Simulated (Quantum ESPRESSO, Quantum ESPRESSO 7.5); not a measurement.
# 1T-SiSe2, 1 layer: parallel layout and speed

Which layout of ranks, pools and threads suits 1T-SiSe2, 1 layer? The physics should not care; the clock does.

Calculated with Quantum ESPRESSO 7.5; plane-wave DFT, PBE, SPMS norm-conserving pseudopotentials.

## Step 1: Starting point

The cell holds 3 atoms: 2 Se and 1 Si. Cell: a = 3.510 Å, b = 3.510 Å, c = 18.808 Å, α = 90.0°, β = 90.0°, γ = 120.0°. It derives from SiSe2. Vacuum lies along c.

This sheet is a model structure: its symmetry is held, and its stability is not tested here.

## Step 2: Self-consistent run: 4 ranks, 4 pools, 1 thread a rank

The first run is the reference of the series.

c0.in

```
&control
  prefix = 'c0'
  outdir = './out'
  pseudo_dir = './pseudo'
  calculation = 'scf'
  tprnfor = .true.
/
&system
  ibrav = 0
  nat = 3
  ntyp = 2
  ecutwfc = 60
  ecutrho = 240
  occupations = 'smearing'
  smearing = 'fd'
  degauss = 0.004
  assume_isolated = 'esm'
  esm_bc = 'bc1'
/
&electrons
  conv_thr = 1e-07
  mixing_beta = 0.4
  electron_maxstep = 120
  mixing_mode = 'local-TF'
/
ATOMIC_SPECIES
  Se  78.9710  34_Se_16_1.9_2.1_pbe_n_v1.0.upf
  Si  28.0850  14_Si_4_1.9_1.9_pbe_n_v1.0.upf
CELL_PARAMETERS angstrom
  3.51000000000000 0.00000000000000 0.00000000000000
  -1.75500000000000 3.03974916728338 0.00000000000000
  0.00000000000000 0.00000000000000 18.80804977807582
ATOMIC_POSITIONS crystal
  Se  0.666666666667 0.333333333333 -0.048065849448
  Si  0.000000000000 0.000000000000 0.000000000000
  Se  0.333333333333 0.666666666667 0.048065849448
K_POINTS automatic
  12 12 1 0 0 0
```

Run with:

```
$ OMP_NUM_THREADS=1 mpirun -n 4 pw.x -nk 4 -in c0.in > c0.out
```

Log:

```text
Program PWSCF v.7.5 starts
[citation notice left out]

     Parallel version (MPI & OpenMP), running on       4 processor cores
     Number of MPI processes:                 4
     Threads/MPI process:                     1

     MPI processes distributed on     1 nodes
[...]
Current dimensions of program PWSCF are:
     Max number of different atomic species (ntypx) = 10
     Max number of k-points (npk) =  40000
     Max angular momentum in pseudopotentials (lmaxx) =  4
     Message from routine setup:
     using ibrav=0 with symmetry is DISCOURAGED, use correct ibrav instead

     K-points division:     npool     =       4
     Subspace diagonalization in iterative solution of the eigenvalue problem:
     a serial algorithm will be used

     G-vector sticks info
     --------------------
     sticks:   dense  smooth     PW     G-vecs:    dense   smooth      PW
     Sum         733     733    211                85135    85135   13397

     Using Slab Decomposition

     bravais-lattice index     =            0
     lattice parameter (alat)  =       6.6329  a.u.
     unit-cell volume          =    1354.2076 (a.u.)^3
     number of atoms/cell      =            3
     number of atomic types    =            2
     number of electrons       =        36.00
     number of Kohn-Sham states=           22
     kinetic-energy cutoff     =      60.0000  Ry
     charge density cutoff     =     240.0000  Ry
     scf convergence threshold =      1.0E-07
     mixing beta               =       0.4000
     number of iterations used =            8  local-TF  mixing
     Exchange-correlation= PBE
                           (   1   4   3   4   0   0   0)

     Effective Screening Medium Method
     =================================
     Boundary Conditions: Vacuum-Slab-Vacuum
     total charge in unit cell        =   0.0000
     grid points for fit at edges     =        4

     celldm(1)=   6.632939  celldm(2)=   0.000000  celldm(3)=   0.000000
     celldm(4)=   0.000000  celldm(5)=   0.000000  celldm(6)=   0.000000

     crystal axes: (cart. coord. in units of alat)
               a(1) = (   1.000000   0.000000   0.000000 )
               a(2) = (  -0.500000   0.866025   0.000000 )
               a(3) = (   0.000000   0.000000   5.358419 )

     reciprocal axes: (cart. coord. in units 2 pi/alat)
               b(1) = (  1.000000  0.577350 -0.000000 )
               b(2) = (  0.000000  1.154701  0.000000 )
               b(3) = (  0.000000 -0.000000  0.186622 )

     PseudoPot. # 1 for Se read from file:
     ./pseudo/34_Se_16_1.9_2.1_pbe_n_v1.0.upf
     Pseudo is Norm-conserving + core correction, Zval = 16.0
     Generated using ONCVPSP code by D. R. Hamann
     Using radial grid of 1204 points,  6 beta functions with:
                l(1) =   0
                l(2) =   0
                l(3) =   1
                l(4) =   1
                l(5) =   2
                l(6) =   2

     PseudoPot. # 2 for Si read from file:
     ./pseudo/14_Si_4_1.9_1.9_pbe_n_v1.0.upf
     Pseudo is Norm-conserving + core correction, Zval =  4.0
     Generated using ONCVPSP code by D. R. Hamann
     Using radial grid of 1524 points,  6 beta functions with:
                l(1) =   0
                l(2) =   0
                l(3) =   1
                l(4) =   1
                l(5) =   2
                l(6) =   2

     atomic species   valence    mass     pseudopotential
     Se               16.00    78.97100     Se( 1.00)
     Si                4.00    28.08500     Si( 1.00)

     12 Sym. Ops., with inversion, found

   Cartesian axes

     site n.     atom                  positions (alat units)
         1        Se     tau(   1) = (   0.5000000   0.2886751  -0.2575569  )
         2        Si     tau(   2) = (   0.0000000   0.0000000   0.0000000  )
         3        Se     tau(   3) = (  -0.0000000   0.5773503   0.2575569  )

     number of k points=    19  Fermi-Dirac smearing, width (Ry)=  0.0040
                       cart. coord. in units 2pi/alat
        k(    1) = (   0.0000000   0.0000000   0.0000000), wk =   0.0138889
        k(    2) = (   0.0000000   0.0962250   0.0000000), wk =   0.0833333
        k(    3) = (   0.0000000   0.1924501   0.0000000), wk =   0.0833333
        k(    4) = (   0.0000000   0.2886751   0.0000000), wk =   0.0833333
        k(    5) = (   0.0000000   0.3849002   0.0000000), wk =   0.0833333
        k(    6) = (   0.0000000   0.4811252   0.0000000), wk =   0.0833333
        k(    7) = (   0.0000000  -0.5773503   0.0000000), wk =   0.0416667
        k(    8) = (   0.0833333   0.1443376   0.0000000), wk =   0.0833333
        k(    9) = (   0.0833333   0.2405626   0.0000000), wk =   0.1666667
        k(   10) = (   0.0833333   0.3367877   0.0000000), wk =   0.1666667
[...]
k(   19) = (   0.3333333   0.5773503   0.0000000), wk =   0.0277778

     Dense  grid:    85135 G-vectors     FFT dimensions: (  36,  36, 180)

     Estimated max dynamical RAM per process >     123.52 MB

     Estimated total dynamical RAM >     431.73 MB

     Initial potential from superposition of free atoms

     starting charge      35.9992, renormalised to      36.0000

     negative rho (up, down):  4.086E-05 0.000E+00
     Starting wfcs are   22 randomized atomic wfcs

     total cpu time spent up to now is        2.0 secs

     per-process dynamical memory:    70.6 Mb

     Self-consistent Calculation

     iteration #  1     ecut=    60.00 Ry     beta= 0.40
     Davidson diagonalization with overlap
     ethr =  1.00E-02,  avg # of iterations =  7.9

     Threshold (ethr) on eigenvalues was too large:
     Diagonalizing with lowered threshold

     Davidson diagonalization with overlap
     c_bands:  1 eigenvalues not converged
     ethr =  1.72E-04,  avg # of iterations = 16.2

     total cpu time spent up to now is        5.5 secs

     total energy              =    -467.50251388 Ry
     estimated scf accuracy    <       0.07438684 Ry

     iteration #  2     ecut=    60.00 Ry     beta= 0.40
[...]
negative rho (up, down):  1.408E-06 0.000E+00

[...]
total energy              =    -467.48667625 Ry
     estimated scf accuracy    <       0.04617047 Ry

     iteration #  3     ecut=    60.00 Ry     beta= 0.40
[...]
total energy              =    -467.48855618 Ry
     estimated scf accuracy    <       0.00634407 Ry

     iteration #  4     ecut=    60.00 Ry     beta= 0.40
[...]
c_bands:  1 eigenvalues not converged
     c_bands:  1 eigenvalues not converged
[...]
total energy              =    -467.49359611 Ry
     estimated scf accuracy    <       0.00146750 Ry

     iteration #  5     ecut=    60.00 Ry     beta= 0.40
[...]
c_bands:  1 eigenvalues not converged
     c_bands:  1 eigenvalues not converged
[...]
total energy              =    -467.49375723 Ry
     estimated scf accuracy    <       0.00097385 Ry

     iteration #  6     ecut=    60.00 Ry     beta= 0.40
[...]
total energy              =    -467.49402645 Ry
     estimated scf accuracy    <       0.00220113 Ry

     iteration #  7     ecut=    60.00 Ry     beta= 0.40
[...]
total energy              =    -467.49406502 Ry
     estimated scf accuracy    <       0.00139163 Ry

     iteration #  8     ecut=    60.00 Ry     beta= 0.40
[...]
total energy              =    -467.49408086 Ry
     estimated scf accuracy    <       0.00139197 Ry

     iteration #  9     ecut=    60.00 Ry     beta= 0.40
[...]
negative rho (up, down):  9.542E-04 0.000E+00

[...]
total energy              =    -467.49425412 Ry
     estimated scf accuracy    <       0.00140514 Ry

     iteration # 10     ecut=    60.00 Ry     beta= 0.40
[...]
c_bands:  1 eigenvalues not converged
     c_bands:  1 eigenvalues not converged
[...]
negative rho (up, down):  1.503E-03 0.000E+00

[...]
total energy              =    -467.49748349 Ry
     estimated scf accuracy    <       0.01107281 Ry

     iteration # 11     ecut=    60.00 Ry     beta= 0.40
[...]
negative rho (up, down):  2.498E-04 0.000E+00

[...]
total energy              =    -467.49200477 Ry
     estimated scf accuracy    <       0.01118395 Ry

     iteration # 12     ecut=    60.00 Ry     beta= 0.40
[...]
negative rho (up, down):  2.314E-04 0.000E+00

[...]
total energy              =    -467.49371869 Ry
     estimated scf accuracy    <       0.00160172 Ry

     iteration # 13     ecut=    60.00 Ry     beta= 0.40
[...]
negative rho (up, down):  1.075E-04 0.000E+00

[...]
total energy              =    -467.49423954 Ry
     estimated scf accuracy    <       0.00186594 Ry

     iteration # 14     ecut=    60.00 Ry     beta= 0.40
[...]
negative rho (up, down):  1.437E-04 0.000E+00

[...]
total energy              =    -467.49413082 Ry
     estimated scf accuracy    <       0.00386569 Ry

[...]
iteration # 18     ecut=    60.00 Ry     beta= 0.40
[...]
negative rho (up, down):  1.230E-06 0.000E+00

[...]
total energy              =    -467.49308149 Ry
     estimated scf accuracy    <       0.00004089 Ry

     iteration # 19     ecut=    60.00 Ry     beta= 0.40
[...]
total energy              =    -467.49297833 Ry
     estimated scf accuracy    <       0.00020691 Ry

     iteration # 20     ecut=    60.00 Ry     beta= 0.40
[...]
negative rho (up, down):  9.679E-06 0.000E+00

[...]
total energy              =    -467.49295849 Ry
     estimated scf accuracy    <       0.00003375 Ry

     iteration # 21     ecut=    60.00 Ry     beta= 0.40
[...]
negative rho (up, down):  3.240E-05 0.000E+00

[...]
total energy              =    -467.49294855 Ry
     estimated scf accuracy    <       0.00001135 Ry

     iteration # 22     ecut=    60.00 Ry     beta= 0.40
[...]
negative rho (up, down):  2.199E-05 0.000E+00

[...]
total energy              =    -467.49294863 Ry
     estimated scf accuracy    <       0.00000082 Ry

     iteration # 23     ecut=    60.00 Ry     beta= 0.40
[...]
negative rho (up, down):  8.538E-06 0.000E+00

[...]
total energy              =    -467.49294780 Ry
     estimated scf accuracy    <       0.00000052 Ry

     iteration # 24     ecut=    60.00 Ry     beta= 0.40
[...]
negative rho (up, down):  1.724E-06 0.000E+00

[...]
total energy              =    -467.49294666 Ry
     estimated scf accuracy    <       0.00000038 Ry

     iteration # 25     ecut=    60.00 Ry     beta= 0.40
[...]
End of self-consistent calculation

          k = 0.0000 0.0000 0.0000 ( 10665 PWs)   bands (ev):

   -53.2607 -53.2607 -53.2581 -53.2581 -53.1267 -53.1267 -53.1031 -53.1031
   -53.0617 -53.0500 -23.5300 -18.0652  -9.9115  -8.8162  -8.8162  -8.4395
    -8.4395  -6.0009  -4.1378  -2.8465  -0.6427  -0.6427

          k = 0.0000 0.0962 0.0000 ( 10600 PWs)   bands (ev):

   -53.2610 -53.2607 -53.2578 -53.2578 -53.1269 -53.1265 -53.1034 -53.1029
   -53.0614 -53.0500 -23.4294 -18.0350 -10.1745  -9.7862  -9.5521  -8.3372
    -7.6877  -5.4870  -3.4917  -2.6652  -1.2678  -0.7973

          k = 0.0000 0.1925 0.0000 ( 10584 PWs)   bands (ev):

   -53.2616 -53.2605 -53.2570 -53.2569 -53.1275 -53.1259 -53.1046 -53.1025
   -53.0606 -53.0503 -23.1300 -17.9743 -11.7629 -10.3432  -9.9556  -8.6770
    -6.9164  -5.1065  -2.7812  -2.1596  -1.0649  -0.8233

          k = 0.0000 0.2887 0.0000 ( 10620 PWs)   bands (ev):

   -53.2622 -53.2603 -53.2562 -53.2558 -53.1283 -53.1251 -53.1062 -53.1020
   -53.0595 -53.0507 -22.6398 -17.9922 -13.1924 -10.9902 -10.4192  -8.6777
    -6.4475  -5.6322  -2.9115  -1.5411  -0.2860   0.0361

          k = 0.0000 0.3849 0.0000 ( 10638 PWs)   bands (ev):

   -53.2626 -53.2600 -53.2555 -53.2548 -53.1290 -53.1242 -53.1079 -53.1015
   -53.0581 -53.0513 -21.9786 -18.2913 -14.1186 -11.4649 -11.0464  -8.3831
    -6.4197  -6.2855  -3.2031  -0.8428   0.5727   0.8503

          k = 0.0000 0.4811 0.0000 ( 10640 PWs)   bands (ev):

   -53.2629 -53.2597 -53.2549 -53.2540 -53.1296 -53.1234 -53.1093 -53.1012
   -53.0568 -53.0520 -21.2053 -18.9508 -14.4627 -11.7539 -11.5687  -8.0268
    -7.0370  -6.2744  -3.4703  -0.5058   0.8135   2.2788

[...]
the Fermi energy is    -4.5476 ev

!    total energy              =    -467.49294341 Ry
     estimated scf accuracy    <       0.00000006 Ry
     smearing contrib. (-TS)   =      -0.00000059 Ry
     internal energy E=F+TS    =    -467.49294282 Ry

     The total energy is F=E-TS. E is the sum of the following terms:
     one-electron contribution =     699.44009252 Ry
     hartree contribution      =    -362.05481209 Ry
     xc contribution           =     -89.37997765 Ry
     ewald contribution        =    -715.49824560 Ry

     convergence has been achieved in  25 iterations

     Forces acting on atoms (cartesian axes, Ry/au):

     atom    1 type  1   force =     0.00000000    0.00000000   -0.27031171
     atom    2 type  2   force =     0.00000000   -0.00000000    0.00000000
     atom    3 type  1   force =    -0.00000000    0.00000000    0.27031171

     Total force =     0.382278     Total SCF correction =     0.000225

[...]
=------------------------------------------------------------------------------=
   JOB DONE.
=------------------------------------------------------------------------------=
[...]
```

Run time: 39 s. Hardware: 4 MPI ranks of AMD EPYC 9R14 (Zen 4), shared host; peak memory 0.53 GiB; 2.6 min of CPU time.

This step gave:

- free energy: -6360.5655 eV
- Fermi energy: -4.548 eV
- valence top, on the run's zero: -5.090 eV
- conduction bottom, on the run's zero: -4.138 eV
- gap by band count: 0.9521 eV
- vacuum line at the lower end of the cell, over the valence top: 5.090 eV
- vacuum line at the upper end of the cell, over the valence top: 5.090 eV

Electrostatic potential energy of an electron; zero at the highest filled level of the SCF mesh. Table of potential energy, planar mean by z:

z (Å), potential energy, planar mean (eV) and a bar from the least value:
```
     -9.0        5.1 ##############################
     -8.5        5.1 ##############################
     -8.0        5.1 ##############################
     -7.5        5.1 ##############################
     -7.0        5.1 ##############################
     -6.5        5.1 ##############################
     -6.0        5.1 ##############################
     -5.5        5.1 ##############################
     -5.0        5.1 ##############################
     -4.5        5.1 ##############################
     -4.0        5.1 ##############################
     -3.5        5.1 ##############################
     -3.0        5.0 ##############################
     -2.5        4.6 #############################
     -2.0        3.0 ###########################
     -1.5       -3.0 #################
     -1.0      -10.4 #####
     -0.5      -13.3 
      0.0      -13.5 
      0.5      -13.3 
      1.0      -10.4 #####
      1.5       -3.0 #################
      2.0        3.0 ###########################
      2.5        4.6 #############################
      3.0        5.0 ##############################
      3.5        5.1 ##############################
      4.0        5.1 ##############################
      4.5        5.1 ##############################
      5.0        5.1 ##############################
      5.5        5.1 ##############################
      6.0        5.1 ##############################
      6.5        5.1 ##############################
      7.0        5.1 ##############################
      7.5        5.1 ##############################
      8.0        5.1 ##############################
      8.5        5.1 ##############################
      9.0        5.1 ##############################
```

The program's own clock; routines nest. Time by routine:

```tsv
routine	wall time (s)	calls
PWSCF	37.9	1
electrons	35.74	1
c_bands	24.89	26
cegterg	19.9	130
h_psi	16.41	921
fftw	14.08	21382
vloc_psi	13.8	921
mix_rho	6.44	26
ffts	2.95	2570
sum_band	2.74	26
init_run	1.91	1
calbec	1.41	941
h_psi:calbec	1.37	921
v_of_rho	1.23	26
```

The vacuum levels are read from the outermost 0.7 Å of the cell on either side.

The run needed 25 iterations to bring the estimated error under 1e-07 Ry; the largest force on any atom, held or free, is 6.95 eV/Å, so this geometry is far from relaxed and its levels are not those of the real material.

Inside the slab this potential holds the local part of the pseudopotentials, which can be repulsive at the nuclei; only its value in the vacuum has a meaning of its own.

## Step 3: Ground state: 4 ranks, 2 pools, 1 thread a rank

c1.in is the input of step 2 with these lines changed:

```diff
@@ -1,3 +1,3 @@
 &control
-  prefix = 'c0'
+  prefix = 'c1'
   outdir = './out'
```

Run with:

```
$ OMP_NUM_THREADS=1 mpirun -n 4 pw.x -nk 2 -in c1.in > c1.out
```

Log:

```text
[banner, memory and clock lines left out]
Program PWSCF v.7.5 starts
[...]
Message from routine setup:
[...]
number of electrons       =        36.00
     number of Kohn-Sham states=           22
     kinetic-energy cutoff     =      60.0000  Ry
     charge density cutoff     =     240.0000  Ry
[...]
number of k points=    19  Fermi-Dirac smearing, width (Ry)=  0.0040
[...]
Dense  grid:    85135 G-vectors     FFT dimensions: (  36,  36, 180)
[...]
negative rho (up, down):  4.086E-05 0.000E+00
     Starting wfcs are   22 randomized atomic wfcs
[...]
estimated scf accuracy    <       0.07452465 Ry
[...]
negative rho (up, down):  1.446E-06 0.000E+00
[...]
estimated scf accuracy    <       0.04625850 Ry
[...]
estimated scf accuracy    <       0.00625498 Ry
[...]
estimated scf accuracy    <       0.00141579 Ry
[...]
estimated scf accuracy    <       0.00096201 Ry
[...]
estimated scf accuracy    <       0.00187446 Ry
[...]
estimated scf accuracy    <       0.00124993 Ry
[...]
negative rho (up, down):  1.797E-03 0.000E+00
[...]
estimated scf accuracy    <       0.00092356 Ry
[...]
negative rho (up, down):  1.600E-03 0.000E+00
[...]
estimated scf accuracy    <       0.00261592 Ry
[...]
negative rho (up, down):  1.222E-04 0.000E+00
[...]
estimated scf accuracy    <       0.00248782 Ry
[...]
negative rho (up, down):  9.558E-05 0.000E+00
[...]
estimated scf accuracy    <       0.00095111 Ry
[...]
negative rho (up, down):  1.579E-04 0.000E+00
[...]
estimated scf accuracy    <       0.00104507 Ry
[...]
negative rho (up, down):  2.370E-04 0.000E+00
[...]
estimated scf accuracy    <       0.00039258 Ry
[...]
negative rho (up, down):  1.954E-04 0.000E+00
[...]
estimated scf accuracy    <       0.00000127 Ry
[...]
negative rho (up, down):  1.635E-04 0.000E+00
[...]
estimated scf accuracy    <       0.00000782 Ry
[...]
negative rho (up, down):  2.177E-05 0.000E+00
[...]
estimated scf accuracy    <       0.00000456 Ry
[...]
negative rho (up, down):  9.148E-06 0.000E+00
[...]
estimated scf accuracy    <       0.00000174 Ry
[...]
negative rho (up, down):  6.309E-06 0.000E+00
[...]
estimated scf accuracy    <       0.00000096 Ry
[...]
negative rho (up, down):  8.642E-06 0.000E+00
[...]
estimated scf accuracy    <       0.00000069 Ry
[...]
negative rho (up, down):  1.945E-05 0.000E+00
[...]
estimated scf accuracy    <       0.00000156 Ry
[...]
negative rho (up, down):  1.981E-05 0.000E+00
[...]
estimated scf accuracy    <       0.00000116 Ry
[...]
negative rho (up, down):  1.578E-05 0.000E+00
[...]
estimated scf accuracy    <       0.00000046 Ry
[...]
negative rho (up, down):  7.005E-06 0.000E+00
[...]
estimated scf accuracy    <       0.00000013 Ry
[...]
negative rho (up, down):  2.797E-07 0.000E+00
[...]
estimated scf accuracy    <       0.00000030 Ry
[...]
the Fermi energy is    -4.5473 ev
!    total energy              =    -467.49294346 Ry
     estimated scf accuracy    <       0.00000001 Ry
     smearing contrib. (-TS)   =      -0.00000059 Ry
     internal energy E=F+TS    =    -467.49294287 Ry
[...]
one-electron contribution =     699.43770135 Ry
     hartree contribution      =    -362.05223914 Ry
     xc contribution           =     -89.38015948 Ry
     ewald contribution        =    -715.49824560 Ry
     convergence has been achieved in  25 iterations
[...]
Total force =     0.382252     Total SCF correction =     0.001285
[...]
```

Run time: 42 s. Hardware: 4 MPI ranks; peak memory 0.43 GiB.

Numbers from this step:

- Fermi energy: -4.547 eV
- valence top, on the run's zero: -5.089 eV
- gap by band count: 0.9518 eV
- vacuum line at the lower end of the cell, over the valence top: 5.089 eV
- vacuum line at the upper end of the cell, over the valence top: 5.089 eV

The program's own clock; routines nest. Time by routine:

```tsv
routine	wall time (s)	calls
PWSCF	41.73	1
electrons	40.56	1
c_bands	31.66	26
cegterg	29.03	260
h_psi	24.56	2027
fftw	23.02	42836
vloc_psi	21.72	2027
mix_rho	4.26	26
sum_band	3.75	26
ffts	2.46	2628
calbec	1.6	2067
h_psi:calbec	1.56	2027
add_vuspsi	1.12	2027
init_run	0.94	1
```

Counted from each run's own zero (the valence top), the vacuum level differs from the first run's by -0 meV.

(Part 1 of 3 ends here.)

[Logs are printed without paths, hosts, clocks, repeated set-up lines and the standing remarks that a program may print on its own settings, such as how far it seeks lower states.]

[Hosts, paths, dates, database ids (printed as entryN), source tags and the programs' standing remarks are cut or masked in the printed files.]

[Maps of the electrostatic potential energy from the unnamed code leave out the sawtooth potential of an applied field or a dipole correction, so their vacuum need not be flat; planar profiles and work functions include it.]
